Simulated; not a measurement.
# Simulated STM of Pb(110)-(2x1)-N added row, part 3 of 3

What would an STM show on Pb(110)-(2x1)-N added row at several biases?

Plane-wave DFT, PBE, built-in PAW (the session's first sound run).

So far, work function, upper face (eV): step 2 (relaxing the slab) 3.49; step 3 (band densities for the images) 3.45.

## Step 4: A changed input

Level of this step: plane-wave DFT, PBE, built-in PAW; Tersoff-Hamann images.

A run with a changed input: it repeats the earlier run that gave the images with kpoints.mp_grid.grid from [12, 10, 1] to [3, 2, 1]; its output block differs too.

input.yaml

```yaml
crystal:
  lattice:
    - [4.95, 0.0, 0.0]
    - [0.0, 7.0003571337, 0.0]
    - [0.0, 0.0, 24.1003571337]
  atoms:
    - { symbol: Pb, position: [0.0, 0.0, 0.352691869] }
    - { symbol: Pb, position: [0.0, 0.5, 0.352691869] }
    - { symbol: Pb, position: [0.5, 0.25, 0.4253086055] }
    - { symbol: Pb, position: [0.5, 0.75, 0.4253086055] }
    - { symbol: Pb, position: [0.0, 0.0, 0.4968125677] }
    - { symbol: Pb, position: [0.0, 0.5, 0.4922894937] }
    - { symbol: Pb, position: [0.5, 0.2560084471, 0.5727989719] }
    - { symbol: Pb, position: [0.5, 0.7439915529, 0.5727989719] }
    - { symbol: Pb, position: [0.0, 0.0, 0.6467491813] }
    - { symbol: "N", position: [0.5, 0.0, 0.6308470188] }
kpoints:
  mp_grid: { grid: [3, 2, 1] }
hamiltonian:
  xc: pbe
scf:
  occupations: { method: fermi_dirac, width: 0.05 }
  convergence: { dr2_threshold: 1.0e-09 }
  n_extra_bands: 22
efield:
  axis: 3
  dipole_correction: true
  ramp_position: 0.97
  ramp_width: 0.06
output:
  band_densities: [{ e_range: [-0.4, 0] }, { e_range: [0, 0.4] }]
  write_potential: true
  write_density: true
  volumetric_format: npy
```

Run with:

```console
dft run input.yaml --threads 4 --pin off --max-ram 6144MiB --backend cpu --events-out ev --progress --plain --runs-dir out
```

Numbers of over 12 decimals in the logs are rounded to 6 here.

Log:

```text
[...]
Crystal: 10 atoms, lattice volume = 835.120 Å³
Basis set: ecut = 420 eV, 16327 PW (Γ)
Bands: 88, of which v1, the nominal top of the filled ones, is band 66 counted from 1 (65 counted from 0)
Symmetry: 4 space group operations
[...]
k-points: 4 of 6
[...]
SCF iter   1: F=—  HF=-107537.664755 eV  |F-HF|=—  |Δ(HF+E_count)|=         —  Δρ=4.70e-3  dr2=3.42e0  ethr=1.77e-3  p=0.043 e·Å  D=9.21e-3 V/Å  ΔV_dip=-0.22 eV  dr2_dipole=1.44e0  V_vac-E_F(+/−)=3.28/3.51 eV  ⟨swp⟩=7.5  Hψ=1536  notcnv=0  defer=16
[...]
SCF iter  11: F=-107537.495430 eV  HF=-107537.495430 eV  |F-HF|=1.38e-9  |Δ(HF+E_count)|=   2.25e-8  Δρ=2.31e-7  dr2=9.50e-10  ethr=1.00e-12  p=-0.014 e·Å  D=-3.11e-3 V/Å  ΔV_dip=0.08 eV  dr2_dipole=2.22e-10  V_vac-E_F(+/−)=3.54/3.47 eV  ⟨swp⟩=15.2  Hψ=1837  notcnv=0
SCF 1 converged in 11 iterations: F = -107537.495430 eV  dr2 = 9.50e-10
[...]
SCF converged after 11 iterations
Free energy (F): -107537.495430 eV
[...]
Internal energy: -107537.441525 eV  (E = F + TS)
E sigma→0 (E₀):  -107537.468477 eV
Entropy (-TS):   -0.053905 eV (-5.391 meV/atom)
Fermi energy:    1.347513 eV
Dipole field:    D = -0.003123 V/Å  (p = -0.014412 e·Å, saw-weighted, corrected)
Work function:   Φ+ = 3.5429 eV   Φ− = 3.4676 eV
[...]
--- Band table (eV) ---
  k-point 0: bands = [... 62 lower, 0.5237, 0.6605, 0.9014, 1.6582, 2.1417, 2.1860, 2.3402, 2.3409, ... 18 higher]
  k-point 1: bands = [... 62 lower, 0.3475, 0.8962, 1.2017, 1.3815, 1.4045, 1.6375, 1.9393, 2.0703, ... 18 higher]
  k-point 2: bands = [... 62 lower, -0.1380, 0.7922, 0.9809, 1.0882, 1.4681, 1.8976, 2.4339, 2.7246, ... 18 higher]
  k-point 3: bands = [... 62 lower, 0.1568, 0.5267, 0.8856, 1.4695, 1.4758, 1.5999, 1.8869, 2.0458, ... 18 higher]
--- Band densities, each state counted as filled ---
  window                                       electrons  max residual (eV)  cut levels
  e_range: [-0.4, 0]                            1.666667             2.1e-6           0
  e_range: [0, 0.4]                             4.000000             7.5e-5           0
```

It took 8.7 s on 4 threads of Intel Xeon Platinum 8375C at 2.90GHz (Ice Lake), shared host; peak memory 1.5 GiB.

```tsv
quantity	this run	earlier run	difference
work function, upper face (eV)	3.543	3.452	0.091
work function, lower face (eV)	3.468	3.557	-0.089
dipole along the normal (e·Å)	-0.01441	0.02017	-0.035
decay constant at -0.4 V (Å⁻¹)	1.217	1.118	0.099
decay constant at +0.4 V (Å⁻¹)	1.094	0.9938	0.10
corrugation at +0.4 V, setpoint from 3 Å (Å)	1.560	1.441	0.12
```

What moves beyond 0.01 in its unit (for the dipole 0.5 % and 5e-5 e·Å, for corrugations under 0.1 Å a tenth of their size): dipole along the normal (-0.0346 e·Å), corrugation at +0.4 V, setpoint from 3 Å (+0.119 Å), decay constant at +0.4 V (+0.1 Å⁻¹), decay constant at -0.4 V (+0.0987 Å⁻¹) and work function, upper face (+0.0913 eV), among others.

The change shows in the results, which are not taken further.

## Step 5: The same run with other settings

An input spoilt on purpose, to show how the run answers: it repeats the earlier run that gave the images with efield.axis from 3 to 1, and scf.max_iter set to 75; its output block differs too.

Edit input.yaml of step 4 so:

```diff
@@ -17,3 +17,3 @@
 kpoints:
-  mp_grid: { grid: [3, 2, 1] }
+  mp_grid: { grid: [12, 10, 1] }
 hamiltonian:
@@ -24,4 +24,5 @@
   n_extra_bands: 22
+  max_iter: 75
 efield:
-  axis: 3
+  axis: 1
   dipole_correction: true
```

Log:

```text
scf.n_extra_bands = 22 over 66 filled bands (N_el = 131.0): the run solves 88 bands
Engine: dft, x86_64-unknown-linux-gnu
Pseudopotentials: kind: paw
Pseudopotential: Pb, paw, valence charge 14, recommended cutoff 420 eV (normal), Pb.paw
Pseudopotential: N, paw, valence charge 5, recommended cutoff 420 eV (normal), N.paw
Functional definition: PBE
  parameter kappa = 0.804
  parameter beta = 0.066725
  exchange = pbe_x(kappa = kappa, mu = beta*pi^2/3)
  correlation = pbe_c(beta = beta)
Crystal: 10 atoms, lattice volume = 835.120 Å³
Basis set: ecut = 420 eV, 16327 PW (Γ)
Bands: 88, of which v1, the nominal top of the filled ones, is band 66 counted from 1 (65 counted from 0)
Symmetry: 2 space group operations
k-points: 42 of 120 (time reversal used)
Non-local potential: Pb, projectors of the file, l = 0: 2, l = 1: 2, l = 2: 2, l = 3: 2
Non-local potential: N, projectors of the file, l = 0: 2, l = 1: 2, l = 2: 1
PAW form: soft (Blöchl's): semilocal exchange-correlation on the pseudo side does not see the compensation charge
PAW one-centre angular grid: Pb, 590 points (default); XC on 64 Gauss nodes
PAW one-centre angular grid: N, 110 points (default); XC on 64 Gauss nodes
Initial density: superposition of atomic densities (neutral atoms: chi_scale 0, normalization atom), corrected by the library's trained network
Initial wavefunctions: pseudopotential atomic-orbital guess
Functional: x = pbe(κ = 0.804, μ = 0.219515), c = pbe(β = 0.066725)
Error: efield: ion 0 (Pb) at fractional coordinate 0.0000 along the field axis lies inside the sawtooth ramp with 2 of the planes that the density is read on at each end, [0.9144, 0.0856] — the ramp must sit in vacuum (an ion there feels the fictitious reversed slope); set or move the ramp (efield.ramp_position / ramp_width) or move the geometry
```

Wall time 0.63 s (4 threads); peak memory 1.4 GiB.

The program refused the input before any cycle.

The program's message: “Error: efield: ion 0 (Pb) at fractional coordinate 0.0000 along the field axis lies inside the sawtooth ramp with 2 of the planes that the density is read on at each end, [0.9144, 0.0856] — the ramp m …”

The fault put into the input: the field along an axis without vacuum.

## Step 6: Summary of results

* work function: 3.45 eV
* filled states, sample bias -0.05 V, setpoint the mean density at 3 Å: corrugation 1.3 Å, highest over Pb
* filled states, sample bias -0.05 V, setpoint the mean density at 5 Å: corrugation 0.50 Å, highest over Pb
* filled states, sample bias -0.4 V, setpoint the mean density at 3 Å: corrugation 1.5 Å, highest over Pb
* filled states, sample bias -0.4 V, setpoint the mean density at 5 Å: corrugation 0.69 Å, highest over Pb
* filled states, sample bias -1.2 V, setpoint the mean density at 3 Å: corrugation 1.9 Å, highest over Pb
* filled states, sample bias -1.2 V, setpoint the mean density at 5 Å: corrugation 1.1 Å, highest over Pb
* empty states, sample bias +0.05 V, setpoint the mean density at 3 Å: corrugation 0.84 Å, highest 1.5 Å off the nearest upper atom (Pb)
* empty states, sample bias +0.05 V, setpoint the mean density at 5 Å: corrugation 0.33 Å, highest 1.9 Å off the nearest upper atom (Pb)
* empty states, sample bias +0.4 V, setpoint the mean density at 3 Å: corrugation 1.4 Å, highest over Pb
* empty states, sample bias +0.4 V, setpoint the mean density at 5 Å: corrugation 0.84 Å, highest over Pb
* empty states, sample bias +1.2 V, setpoint the mean density at 3 Å: corrugation 1.8 Å, highest over Pb
* empty states, sample bias +1.2 V, setpoint the mean density at 5 Å: corrugation 1.0 Å, highest over Pb

The bright spots lie over Pb in the filled states and over a site between the upper atoms or, by bias and height, over Pb in the empty states, with corrugations from 0.33 to 1.9 Å. Between 3 and 5 Å the density falls as exp(−2κz) with κ from 0.88 to 1.17 Å⁻¹, so the current drops by a factor of 5.9 to 10 per ångström. Windows of 0.1 eV or less hold few states of the mesh, so their images are sensitive to sampling. The Tersoff-Hamann model takes an s-wave tip and leaves out forces between tip and sample. The in-plane cell was held at the value typed in, not relaxed. Spin-orbit coupling is left out, which matters for the bands of elements this heavy.

[Logs are printed without paths, hosts, clocks, repeated set-up lines and the standing remarks that a program may print on its own settings, such as how far it seeks lower states.]

[Hosts, paths, dates, database ids (printed as entryN), source tags and the programs' standing remarks are cut or masked in the printed files.]
